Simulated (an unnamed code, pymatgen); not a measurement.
# Diffraction from BaTi3Ni with strain component xy (engineering shear)

Space group I4mm (no. 107), a = 4.2575 Å, c = 11.8975 Å.

```
site  atom    x    y       z
  2a    Ba  1/2  1/2  0.4962
  2a    Ni  1/2  1/2  0.1205
  2a    Ti    0    0  0.3896
  4b    Ti  1/2    0  0.2383
```

A made-up structure: cell and coordinates come from a PBE relaxation of a made-up starting structure.

The pattern is calculated, not measured: kinematic powder X-ray diffraction, neutral independent atoms without anomalous dispersion, Lorentz-polarisation factor of an unpolarised beam without monochromator (pymatgen; isotropic B of 0.36 Å² (Ba), 0.36 Å² (Ni) and 0.33 Å² (Ti)).

Radiation: Cu Kα1 X-rays, λ = 1.54056 Å; lines of intensity 1 or more. The frame has x along a, y in the ab plane and z along c*. The series: strain component xy (engineering shear), fractional coordinates held.

Lines within 0.002° are merged and each list is scaled to its strongest, cut at its first lines and, in the strained lists, at 1. Unstrained pattern:

| 2θ (°) | d (Å) | I | hkl |
| --- | --- | --- | --- |
| 14.880 | 5.9488 | 8.4 | 002 |
| 22.157 | 4.0086 | 12.0 | 101 |
| 29.649 | 3.0105 | 26.9 | 110 |
| 30.018 | 2.9744 | 8.9 | 004 |
| 30.786 | 2.9019 | 85.5 | 103 |
| 33.328 | 2.6861 | 100.0 | 112 |
| 42.427 | 2.1288 | 49.9 | 200 |
| 42.698 | 2.1159 | 3.9 | 114 |
| 43.535 | 2.0771 | 42.0 | 105 |
| 45.203 | 2.0043 | 2.5 | 202 |
| 48.372 | 1.8801 | 3.3 | 211 |
| 52.843 | 1.7311 | 6.7 | 204 |
| 53.329 | 1.7164 | 33.5 | 213 |
| 55.440 | 1.6560 | 14.8 | 116 |
| 58.416 | 1.5785 | 2.6 | 107 |
| 61.558 | 1.5053 | 15.0 | 220 |
| 62.389 | 1.4872 | 6.1 | 008 |
| 62.414 | 1.4867 | 26.6 | 215 |
| 69.797 | 1.3463 | 4.3 | 310 |
| 69.993 | 1.3431 | 2.8 | 224 |

Strain -0.01: cell a = 4.2576 Å, b = 4.2576 Å, c = 11.8975 Å, α = 90.00°, β = 90.00°, γ = 90.57°; space group Fmm2.

```
2θ (°)      I     hkl
14.880    9.8     002
22.158   14.0     101
29.499   15.9  1 -1 0
29.802   15.5     110
30.018   10.4     004
30.787  100.0     103
33.193   59.1  1 -1 2
33.466   57.8     112
42.429   58.4     200
42.588    2.3  1 -1 4
42.810    2.2     114
43.536   49.0     105
45.204    2.9     202
48.173    1.9  2 -1 1
48.575    1.9     211
52.844    7.8     204
53.143   19.8  2 -1 3
53.518   19.4     213
55.350    8.7  1 -1 6
55.532    8.6     116
58.416    3.1     107
61.219    8.9  2 -2 0
61.901    8.6     220
62.246   15.7  2 -1 5
62.389    7.2     008
62.584   15.4     215
```

Strain -0.03: cell a = 4.2580 Å, b = 4.2580 Å, c = 11.8975 Å, α = 90.00°, β = 90.00°, γ = 91.72°; space group Fmm2.

```
2θ (°)      I     hkl
14.880    9.8     002
22.164   14.0     101
29.202   16.4  1 -1 0
30.018   10.4     004
30.112   15.1     110
30.791  100.0     103
32.926   60.5  1 -1 2
33.745   56.5     112
42.373    2.3  1 -1 4
42.442   58.3     200
43.037    2.2     114
43.539   49.1     105
45.217    2.9     202
47.784    2.0  2 -1 1
48.989    1.9     211
52.781   20.2  2 -1 3
52.856    7.8     204
53.904   18.9     213
55.172    8.8  1 -1 6
55.719    8.5     116
58.419    3.1     107
60.552    9.2  2 -2 0
61.919   16.0  2 -1 5
62.389    7.2     008
62.600    8.3     220
62.935   15.1     215
```

At strain -0.03, 112 at 33.328° splits into 32.926° (1 -1 2) and 33.745° (112); 103 at 30.786° hardly moves; 200 at 42.427° moves to 42.442°; 105 at 43.535° hardly moves. The symmetry falls from I4mm to Fmm2. A line shifts by Δ(2θ) = −2 tan θ Δd/d, more at high angle for equal Δd/d.

Wall times in the study that this comes from, which may hold more runs than are used here (BaTi3Ni), all on 4 threads of Arm Neoverse V2, shared host:

| program | run | level | atoms | k-mesh | cutoff | runs | wall time |
| --- | --- | --- | --- | --- | --- | --- | --- |
| pymatgen | X-ray powder pattern | – | – | – | – | 3 | 1.2 s each |
| unnamed code | cell relaxation | PBE, spin-polarised | 5 | 9×9×9 | 420 eV | 1 | 5.3 min |

[Logs are printed without paths, hosts, clocks, repeated set-up lines and the standing remarks that a program may print on its own settings, such as how far it seeks lower states.]

[A formula made up here can match a known compound.]
